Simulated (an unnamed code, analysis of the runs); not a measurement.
# Scatterers in a linear Ni chain, part 3 of 6

Which defect blocks the current most, and in which spin?

unnamed code; DFT PBE, plane waves, PAW; relaxation of a chain's period (the session's first sound run).

So far, absolute moment (μB): step 2 (the relaxed wire) 1.19; step 3 (channels of the lead, other starting moments, k-mesh 1×1×37) 1.18.

### 5. The open system, 14 atoms, defect one Ni replaced by Al

This step: DFT PBE, plane waves, PAW; transmission of a junction in a chain (unnamed code).

The cell is now read as a scatterer between two semi-infinite leads, named by two sites one period apart. The scattering states in its self-consistent potential are matched to the leads' states at each energy. One point across is taken, as for a wire in vacuum.

The input, input.yaml:

```yaml
crystal:
  lattice:
    - [7.5, 0.0, 0.0]
    - [0.0, 7.5, 0.0]
    - [0.0, 0.0, 30.463608708]
  atoms:
    - { symbol: Ni, position: [0.5, 0.5, 0.0], spin: 1.11 }
    - { symbol: Ni, position: [0.5, 0.5, 0.071555186], spin: 1.11 }
    - { symbol: Ni, position: [0.5, 0.5, 0.143110372], spin: 1.11 }
    - { symbol: Ni, position: [0.5, 0.5, 0.214665559], spin: 1.11 }
    - { symbol: Ni, position: [0.5, 0.5, 0.2846723193], spin: 1.1 }
    - { symbol: Ni, position: [0.5, 0.5, 0.3546592417], spin: 1.06 }
    - { symbol: Ni, position: [0.5, 0.5, 0.4265301567], spin: 0.72 }
    - { symbol: Al, position: [0.5, 0.5, 0.5] }
    - { symbol: Ni, position: [0.5, 0.5, 0.5734698433], spin: 0.72 }
    - { symbol: Ni, position: [0.5, 0.5, 0.6453407583], spin: 1.06 }
    - { symbol: Ni, position: [0.5, 0.5, 0.7153276807], spin: 1.1 }
    - { symbol: Ni, position: [0.5, 0.5, 0.785334441], spin: 1.11 }
    - { symbol: Ni, position: [0.5, 0.5, 0.856889628], spin: 1.11 }
    - { symbol: Ni, position: [0.5, 0.5, 0.928444814], spin: 1.11 }
magnetization:
  spin_polarized: true
kpoints:
  mp_grid: { grid: [1, 1, 4] }
scf:
  occupations: { method: fermi_dirac, width: 0.05 }
hamiltonian:
  xc: pbe
output:
  transmission:
    e_range: [-2, 2]
    de: 0.035
    kmesh: [1, 1]
    reduced_basis: true
    leads: [[13, 0]]
  dos: { projected: true, e_range: [-4, 3] }
  write_potential: true
  write_density: true
  volumetric_format: npy
  elf: true
```

Started as:

```
$ dft run input.yaml --threads 4 --pin off --max-ram 8192MiB --backend cpu --events-out ev --progress --plain --runs-dir out
```

Numbers of over 12 decimals in the logs are rounded to 6 here.

Output:

```text
[...]
Crystal: 14 atoms, lattice volume = 1713.578 Å³
Basis set: ecut = 420 eV, 33597 PW (Γ)
Bands: 151, of which v1, the nominal top of the filled ones, is band 119 counted from 1 (118 counted from 0)
Symmetry: 16 space group operations
[...]
k-points: 3 of 4
[...]
Starting moments: Σ|m| = 13.53 μB on 13 of 14 sites
[...]
SCF iter   1: F=—  HF=-76398.754280 eV  |F-HF|=—  |Δ(HF+E_count)|=         —  Δρ=3.10e-2 (↑3.10e-2 ↓1.32e-2)  dr2=2.79e1  dr2_m=2.01e0  M=15.826 μB ∫|m|=16.014 μB  β_m=0.30  ethr=3.10e-3  ⟨swp⟩=7.3  Hψ=3861  notcnv=0  defer=10
[...]
SCF iter  33: F=-76416.838284 eV  HF=-76416.838285 eV  |F-HF|=6.27e-8  |Δ(HF+E_count)|=   5.46e-9  Δρ=2.40e-6 (↑2.64e-7 ↓2.40e-6)  dr2=8.36e-8  dr2_m=2.15e-8  M=14.028 μB ∫|m|=14.681 μB  ethr=2.69e-11  ⟨swp⟩=13.3  Hψ=4591  notcnv=0
SCF 1 converged in 33 iterations: F = -76416.838284 eV  dr2 = 8.36e-8
[...]
transmission: 76 of 456 steps passed
transmission: 114 of 456 steps passed
[...]
transmission: 456 of 456 steps passed
Symmetry: 8 space group operations
[...]
SCF iter   3: F=—  HF=-76416.837921 eV  |F-HF|=—  |Δ(HF+E_count)|=   4.21e-2  Δρ=7.11e-4 (↑1.24e-4 ↓7.11e-4)  dr2=2.51e-2  dr2_m=1.76e-3  M=14.037 μB ∫|m|=14.691 μB  ethr=4.22e-7  ⟨swp⟩=1.0  Hψ=2607  notcnv=0
[...]
WARN: The output density's exchange-correlation potential varies sharply where the density is thin. Do not read a vacuum level from v_tot or v_xc, or from such a field of the output density. On a cell that repeats whose density bears no net charge and no dipole along the vacuum's axis use v_es (v_loc + v_h of the components); under efield.dipole_correction with no amplitude use v_es + v_field, which holds any externa [...]
SCF converged after 33 iterations
Magnetization: 14.0283 μB (125.5141 up, 111.4859 down)
Absolute magnetization: 14.6828 μB (∫|ρ↑−ρ↓|, with the PAW one-centre terms)
[...]
Per-site moments (μB) at R_I (Å): [(1.117234, 0.899180), (1.105768, 0.899180), (1.091570, 0.899180), (1.101703, 0.879722), (1.100412, 0.879472), (1.057607, 0.879472), (0.722837, 0.903147), (-0.018890, 0.923240), (0.722837, 0.903147), (1.057607, 0.879472), (1.100412, 0.879472), (1.101703, 0.879722), (1.091570, 0.899180), (1.105768, 0.899180)]
Free energy (F): -76416.838284 eV
[...]
Internal energy: -76416.554536 eV  (E = F + TS)
E sigma→0 (E₀):  -76416.696410 eV
Entropy (-TS):   -0.283748 eV (-20.268 meV/atom)
Fermi energy:    -2.755889 eV
[...]
--- Band table (eV; the first three rows and the last of 6) ---
  k-point 0 ↑: bands = [... 115 lower, -3.6377, -3.5949, -3.5949, -3.5698, -3.5402, -3.5325, -3.5294, -3.4621, ... 28 higher]
  k-point 1 ↑: bands = [... 115 lower, -3.6375, -3.5746, -3.5633, -3.5633, -3.5402, -3.5325, -3.5260, -3.4711, ... 28 higher]
  k-point 2 ↑: bands = [... 115 lower, -3.5809, -3.5564, -3.5402, -3.5340, -3.5340, -3.5324, -3.5089, -3.4858, ... 28 higher]
  k-point 2 ↓: bands = [... 115 lower, -2.6628, -2.6320, -2.6075, -2.6041, -2.4268, -2.3559, -2.3559, -2.3450, ... 28 higher]
--- Transmission ---
  basis      : 497 plane waves across, 38 finite elements along
  points     : 1, standing for a mesh of 1 x 1
[...]
crystal 0  : Ni1, at the sites [13, 0], period 2.1798 Å, over 15.26 Å; its Hamiltonian steps by up to 16.2 meV
[...]
filled         : 25.3 meV over the level at which it is neutral
    channels       : 1.000000e0 up, 5.000000e0 down
[...]
junction   : crystal 0 to crystal 0, 0.40 to 28.68 Å
    transmission   : 9.349403e-1 up, 1.246970e0 down
    error estimate : 3.802964e-5 up, 8.709820e-4 down from the reduction of the transverse basis, at the most 1.778137e-3 at -0.215000 eV
    conductance    : 1.5030e14 S/m² at 300 K (1.5027e14 on every other energy)
    error estimate : 0.0 % from the energy spacing and 0.0 % from band edges of the leads and from resonances (wavevectors taken as independent; lower de), 0.0 % from the reduction of the transverse basis, 1.6 % from the steps of its leads' Hamiltonians or their offsets (lay more layers), 0.6 % from the distance to neutral
    resistance     : 9.1466e-4 Ω µm² beyond half of each lead's own
```

It took 78 s on 4 threads of AMD EPYC 9R45, shared host; peak memory 5.5 GiB.

This step gave:

* energy at zero smearing: -76416.6964 eV
* total moment: 14.03 μB
* transmission at the energy nearest the Fermi level, spin up: 0.9349
* transmission at the energy nearest the Fermi level, spin down: 1.247
* step of the lead's Hamiltonian: 16.2 meV
* conductance of the junction: 1.091 G₀

Transmission against energy, zero at the Fermi level:

```
energy (eV)  spin up  spin down
      -2.00    0.993      0.988
      -1.90     1.04      0.994
      -1.79     1.06      0.999
      -1.69     1.11       1.01
      -1.58     1.15       1.05
      -1.48     1.16       1.11
      -1.37     1.16       1.16
      -1.23     1.22       1.14
      -1.12     1.43       1.28
      -1.02     2.01       1.33
      -0.98     2.16       1.34
      -0.92     1.95       1.38
      -0.81    0.996       1.44
      -0.70    0.857       1.53
      -0.60    0.983       1.59
      -0.49    1.000       1.57
      -0.39    0.993       1.49
      -0.28    0.979       1.40
      -0.18    0.963       1.33
      -0.07    0.946       1.28
      -0.01    0.935       1.25
       0.07    0.924       1.23
       0.17    0.909       1.20
       0.28    0.895       1.22
       0.38    0.883       1.19
       0.48    0.870       1.17
       0.59    0.859      0.970
       0.69    0.848      0.884
       0.80    0.836      0.864
       0.91    0.825      0.846
       1.01    0.813      0.829
       1.11    0.801      0.814
       1.22    0.789      0.800
       1.36    0.772      0.784
       1.47    0.758      0.772
       1.57    0.745      0.760
       1.68    0.731      0.748
       1.78    0.716      0.735
       1.89    0.702      0.722
       1.99    0.688      0.707
```

The open channels of the lead by energy, zero at the Fermi level:

```csv
energy (eV),spin up,spin down
-2.000,3,1
-1.895,3,3
-1.790,4,3
-1.685,5,3
-1.615,5,3
-1.510,5,3
-1.405,6,3
-1.300,6,3
-1.195,5,4
-1.090,5,4
-0.985,5,4
-0.915,5,4
-0.810,3,4
-0.705,1,5
-0.600,1,5
-0.495,1,5
-0.390,1,6
-0.285,1,6
-0.215,1,6
-0.110,1,5
-0.005,1,5
0.100,1,5
0.205,1,4
0.310,1,4
0.415,1,3
0.485,1,3
0.590,1,3
0.695,1,1
0.800,1,1
0.905,1,1
1.010,1,1
1.115,1,1
1.185,1,1
1.290,1,1
1.395,1,1
1.500,1,1
1.605,1,1
1.710,1,1
1.815,1,1
1.885,1,1
```

Projected DOS an atom over height of the atomic layer and energy from the Fermi level. Layers: Ni Ni Ni Ni Ni Ni Ni Al Ni Ni Ni Ni Ni Ni (hydrogen named only where alone); broadened by a Gaussian of 0.15 eV, since few k-points sample the long cell.

Values in states/eV, 22 rows by 14 columns, each cell a mean:
```
0.30 0.15 0.08 0.27 0.26 0.14 0.44 5.03 0.44 0.14 0.26 0.27 0.08 0.15
0.13 0.14 0.12 0.12 0.17 0.11 0.11 0.72 0.11 0.11 0.17 0.12 0.12 0.14
0.20 0.39 0.35 0.18 0.34 0.24 0.10 0.36 0.10 0.24 0.34 0.18 0.35 0.39
0.90 1.12 1.11 0.91 0.91 0.55 0.24 0.40 0.24 0.55 0.91 0.91 1.11 1.12
1.45 1.58 1.84 1.85 1.81 1.54 0.75 0.46 0.75 1.54 1.81 1.85 1.84 1.58
2.54 2.30 2.23 2.13 2.35 2.69 2.21 0.54 2.21 2.69 2.35 2.13 2.23 2.30
3.00 3.22 3.25 2.82 2.86 3.20 3.44 0.55 3.44 3.20 2.86 2.82 3.25 3.22
3.59 3.44 3.40 3.54 3.06 3.45 4.04 0.61 4.04 3.45 3.06 3.54 3.40 3.44
3.64 3.73 3.67 4.04 3.54 3.88 5.25 0.71 5.25 3.88 3.54 4.04 3.67 3.73
4.21 4.52 4.58 4.14 4.46 4.35 6.33 0.77 6.33 4.35 4.46 4.14 4.58 4.52
4.65 4.51 4.62 4.28 4.58 4.23 5.92 0.71 5.92 4.23 4.58 4.28 4.62 4.51
4.96 4.64 4.50 5.07 4.37 4.08 4.65 0.58 4.65 4.08 4.37 5.07 4.50 4.64
3.96 4.32 4.06 3.81 3.69 4.10 2.79 0.47 2.79 4.10 3.69 3.81 4.06 4.32
3.09 2.90 3.32 2.90 3.69 3.39 1.80 0.40 1.80 3.39 3.69 2.90 3.32 2.90
1.25 1.38 1.36 1.70 1.52 1.89 1.15 0.36 1.15 1.89 1.52 1.70 1.36 1.38
1.10 0.95 1.20 1.26 0.52 1.57 0.76 0.32 0.76 1.57 0.52 1.26 1.20 0.95
1.20 1.40 1.30 0.87 0.82 1.25 0.51 0.30 0.51 1.25 0.82 0.87 1.30 1.40
1.74 1.53 1.18 1.50 2.00 1.29 0.40 0.27 0.40 1.29 2.00 1.50 1.18 1.53
0.86 0.69 0.80 1.24 1.38 0.92 0.32 0.23 0.32 0.92 1.38 1.24 0.80 0.69
0.57 0.47 0.37 0.35 0.48 0.53 0.21 0.20 0.21 0.53 0.48 0.35 0.37 0.47
0.39 0.53 0.61 0.52 0.63 0.57 0.19 0.19 0.19 0.57 0.63 0.52 0.61 0.53
0.66 0.60 0.53 0.62 0.73 0.47 0.12 0.17 0.12 0.47 0.73 0.62 0.53 0.60
```
Columns: height of the atomic layer (Å) from 0 to 28.3; rows upwards: energy from the Fermi level (eV) from -3.98 to 1.47.

Spin density in the ca plane at fractional y = 0.500, with atoms of Ni and Al within 0.2 Å of it.

Ten even steps from '0' (0.0 e/Å³) to '9' (3.5 e/Å³), each cell a mean:
```
00000000000000000000000000000000000000000000
00000000000000000000000000000000000000000000
00000000000000000000000000000000000000000000
00000000000000000000000000000000000000000000
00000000000000000000000000000000000000000000
00000000000000000000000000000000000000000000
00000000000000000000000000000000000000000000
00000000000000000000000000000000000000000000
01100001100001000001000000000001000001000011
28610039500049300026100000000016200039400049
14300024200024100013000000000003100014200024
00000000000000000000000000000000000000000000
00000000000000000000000000000000000000000000
00000000000000000000000000000000000000000000
00000000000000000000000000000000000000000000
00000000000000000000000000000000000000000000
00000000000000000000000000000000000000000000
00000000000000000000000000000000000000000000
00000000000000000000000000000000000000000000
00000000000000000000000000000000000000000000
```
Columns run along c (16.0 Å, from fractional 0.20 to 0.73 of the cell), rows up along a (7.5 Å). Atoms in or near the plane, at fractional coordinates: Ni at (0.21, 0.50), Ni at (0.28, 0.50), Ni at (0.35, 0.50), Ni at (0.43, 0.50), Al at (0.50, 0.50), Ni at (0.57, 0.50), Ni at (0.65, 0.50), Ni at (0.72, 0.50).

ELF in the ca plane at fractional y = 0.500, with atoms of Ni and Al within 0.2 Å of it. It is the smooth field of the valence electrons, not physical close to the nuclei.

Values, 11 rows by 16 columns, each cell a mean:
```
0.01 0.01 0.01 0.01 0.01 0.01 0.02 0.01 0.00 0.00 0.01 0.02 0.01 0.02 0.01 0.01
0.06 0.05 0.06 0.05 0.06 0.06 0.05 0.06 0.04 0.04 0.05 0.06 0.05 0.07 0.06 0.06
0.18 0.17 0.17 0.17 0.18 0.17 0.15 0.19 0.28 0.26 0.25 0.16 0.16 0.18 0.18 0.17
0.21 0.26 0.21 0.25 0.23 0.24 0.22 0.28 0.64 0.63 0.50 0.21 0.25 0.21 0.27 0.21
0.31 0.24 0.30 0.24 0.29 0.26 0.26 0.31 0.63 0.47 0.49 0.32 0.22 0.31 0.24 0.29
0.49 0.26 0.46 0.29 0.41 0.33 0.34 0.40 0.46 0.38 0.44 0.50 0.23 0.48 0.26 0.46
0.25 0.24 0.24 0.24 0.25 0.24 0.23 0.28 0.69 0.58 0.51 0.26 0.22 0.25 0.25 0.24
0.22 0.25 0.22 0.24 0.23 0.24 0.21 0.27 0.55 0.54 0.45 0.21 0.23 0.22 0.26 0.22
0.14 0.13 0.13 0.13 0.15 0.14 0.12 0.14 0.18 0.16 0.17 0.13 0.12 0.15 0.14 0.13
0.04 0.03 0.04 0.03 0.04 0.04 0.04 0.04 0.02 0.02 0.03 0.04 0.03 0.04 0.04 0.04
0.01 0.01 0.01 0.01 0.01 0.01 0.01 0.01 0.00 0.00 0.00 0.01 0.01 0.01 0.01 0.01
```
Columns run along c (16.0 Å, from fractional 0.20 to 0.73 of the cell), rows up along a (7.5 Å). Atoms in or near the plane, at fractional coordinates: Ni at (0.21, 0.50), Ni at (0.28, 0.50), Ni at (0.35, 0.50), Ni at (0.43, 0.50), Al at (0.50, 0.50), Ni at (0.57, 0.50), Ni at (0.65, 0.50), Ni at (0.72, 0.50).

ELF of down spins in the ca plane at fractional y = 0.500, with atoms of Ni and Al within 0.2 Å of it. It is the smooth field of the valence electrons, not physical close to the nuclei.

Values, 11 rows by 16 columns, each cell a mean:
```
0.01 0.01 0.01 0.01 0.01 0.02 0.02 0.01 0.00 0.00 0.01 0.02 0.02 0.02 0.01 0.01
0.06 0.06 0.06 0.06 0.06 0.06 0.06 0.05 0.05 0.04 0.05 0.06 0.06 0.07 0.06 0.06
0.17 0.19 0.17 0.19 0.18 0.18 0.16 0.18 0.29 0.28 0.26 0.15 0.18 0.17 0.20 0.17
0.21 0.29 0.22 0.27 0.24 0.24 0.23 0.28 0.65 0.65 0.51 0.21 0.26 0.20 0.30 0.22
0.32 0.26 0.31 0.26 0.31 0.27 0.27 0.32 0.64 0.46 0.50 0.34 0.23 0.33 0.27 0.30
0.51 0.28 0.47 0.31 0.43 0.34 0.35 0.41 0.46 0.37 0.44 0.51 0.24 0.50 0.28 0.47
0.26 0.27 0.25 0.26 0.26 0.24 0.25 0.29 0.70 0.58 0.52 0.28 0.24 0.26 0.28 0.25
0.21 0.28 0.22 0.27 0.24 0.24 0.22 0.27 0.56 0.56 0.46 0.21 0.25 0.21 0.29 0.22
0.14 0.15 0.14 0.15 0.15 0.14 0.12 0.14 0.19 0.18 0.18 0.12 0.14 0.14 0.15 0.14
0.04 0.04 0.04 0.04 0.04 0.04 0.04 0.04 0.02 0.02 0.03 0.04 0.04 0.05 0.04 0.04
0.01 0.01 0.01 0.01 0.01 0.01 0.01 0.01 0.00 0.00 0.00 0.01 0.01 0.01 0.01 0.01
```
Columns run along c (16.0 Å, from fractional 0.20 to 0.73 of the cell), rows up along a (7.5 Å). Atoms in or near the plane, at fractional coordinates: Ni at (0.21, 0.50), Ni at (0.28, 0.50), Ni at (0.35, 0.50), Ni at (0.43, 0.50), Al at (0.50, 0.50), Ni at (0.57, 0.50), Ni at (0.65, 0.50), Ni at (0.72, 0.50).

By hand: the program gives 1.5030 × 10^14 S/m² over the cell's cross-section of 56.25 Å² = 5.625 × 10^-19 m², so one cell conducts 8.454 × 10^-5 S. Divided by G0 = 2e²/h = 7.748 × 10^-5 S this is 1.09 G0, a resistance of 11.8 kΩ.

The conductance is 1.09 G₀, with 1 spin-up and 5 spin-down channels open in the lead. The lead's Hamiltonian steps by 16.2 meV, which the program lets pass, though it counts in the error estimate.

### 6. Landauer integrals, 14 atoms

This step: Landauer integrals over the computed T(E), interpolated linearly between its energies (analysis of the runs above).

Conductance and thermopower are moments of T(E) over the thermal window; sliding the window along E stands for a gate that leaves T(E) rigid.

Numbers from this step:

```yaml
conductance_at_300_k_interpolated_from_t_e: 1.091 G₀
thermopower_at_300_k: 1.696 μV/K
lorenz_number_over_l0: 1.002
spin_polarisation_of_the_transmission: -14.25 %
```

T(E) held rigid; rough near sharp steps of T(E). Table of conductance at 300 K by shift of the leads' level:

```csv
shift of the leads' level (eV),conductance at 300 K (G₀)
-1.65,1.07
-1.55,1.11
-1.40,1.16
-1.30,1.19
-1.20,1.24
-1.10,1.43
-0.95,1.68
-0.85,1.39
-0.75,1.13
-0.65,1.24
-0.50,1.28
-0.40,1.25
-0.30,1.20
-0.15,1.14
-0.05,1.11
0.05,1.08
0.15,1.06
0.30,1.05
0.40,1.04
0.50,1.01
0.65,0.882
0.75,0.858
0.85,0.843
0.95,0.829
1.10,0.810
1.20,0.797
1.30,0.785
1.40,0.773
1.55,0.755
1.65,0.742
```

T(E) held rigid; rough near sharp steps of T(E). Table of thermopower at 300 K by shift of the leads' level:

```
shift of the leads' level (eV)  thermopower at 300 K (μV/K)
                         -1.65                        -2.38
                         -1.55                        -2.43
                         -1.45                        -1.86
                         -1.40                        -1.81
                         -1.30                        -2.18
                         -1.20                        -7.07
                         -1.10                        -12.2
                         -1.05                        -11.3
                         -0.95                         4.27
                         -0.85                         19.6
                         -0.75                      -0.0803
                         -0.65                        -5.19
                         -0.60                        -2.43
                         -0.50                         1.10
                         -0.40                         2.55
                         -0.30                         3.04
                         -0.20                         2.37
                         -0.15                         2.17
                         -0.05                         1.92
                          0.05                         1.31
                          0.15                        0.912
                          0.20                        0.307
                          0.30                        0.837
                          0.40                         1.20
                          0.50                         3.81
                          0.60                         7.39
                          0.65                         4.14
                          0.75                         1.43
                          0.85                         1.23
                          0.95                         1.19
                          1.05                         1.16
                          1.10                         1.15
                          1.20                         1.13
                          1.30                         1.13
                          1.40                         1.14
                          1.45                         1.15
                          1.55                         1.19
                          1.65                         1.24
```

The two levels move by half the bias each and T(E) is held rigid. The current from the zero-bias T(E) by bias:

| bias (V) | current from the zero-bias T(E) (μA) |
| --- | --- |
| 0.000 | 0 |
| 0.100 | 8.46 |
| 0.200 | 16.9 |
| 0.300 | 25.4 |
| 0.400 | 34.0 |
| 0.500 | 42.6 |
| 0.600 | 51.2 |
| 0.700 | 60.0 |
| 0.800 | 68.8 |
| 0.900 | 77.7 |
| 1.000 | 86.6 |
| 1.100 | 95.4 |
| 1.200 | 104 |
| 1.300 | 112 |
| 1.400 | 120 |
| 1.500 | 128 |
| 1.600 | 136 |
| 1.700 | 144 |
| 1.800 | 153 |
| 1.900 | 163 |
| 2.000 | 173 |

By hand, Mott's formula: S = −(π²k²T/3e) d ln T/dE, and π²k²T/3e = 7.33 μV/K × eV at 300 K. The computed T is 2.22 at -0.075 eV and 2.15 at +0.065 eV (both spins added), so d ln T/dE ≈ -0.232 per eV and S ≈ 1.70 μV/K, against 1.70 from the integrals.

The thermopower is 1.70 μV/K. The Lorenz ratio is 1.00, where the Wiedemann-Franz law gives 1. Moving the level by up to 0.1 eV either way gives 1.3 to 2.0 μV/K.

(Continued in part 4 of 6.)

[Logs are printed without paths, hosts, clocks, repeated set-up lines and the standing remarks that a program may print on its own settings, such as how far it seeks lower states.]

[Hosts, paths, dates, database ids (printed as entryN), source tags and the programs' standing remarks are cut or masked in the printed files.]
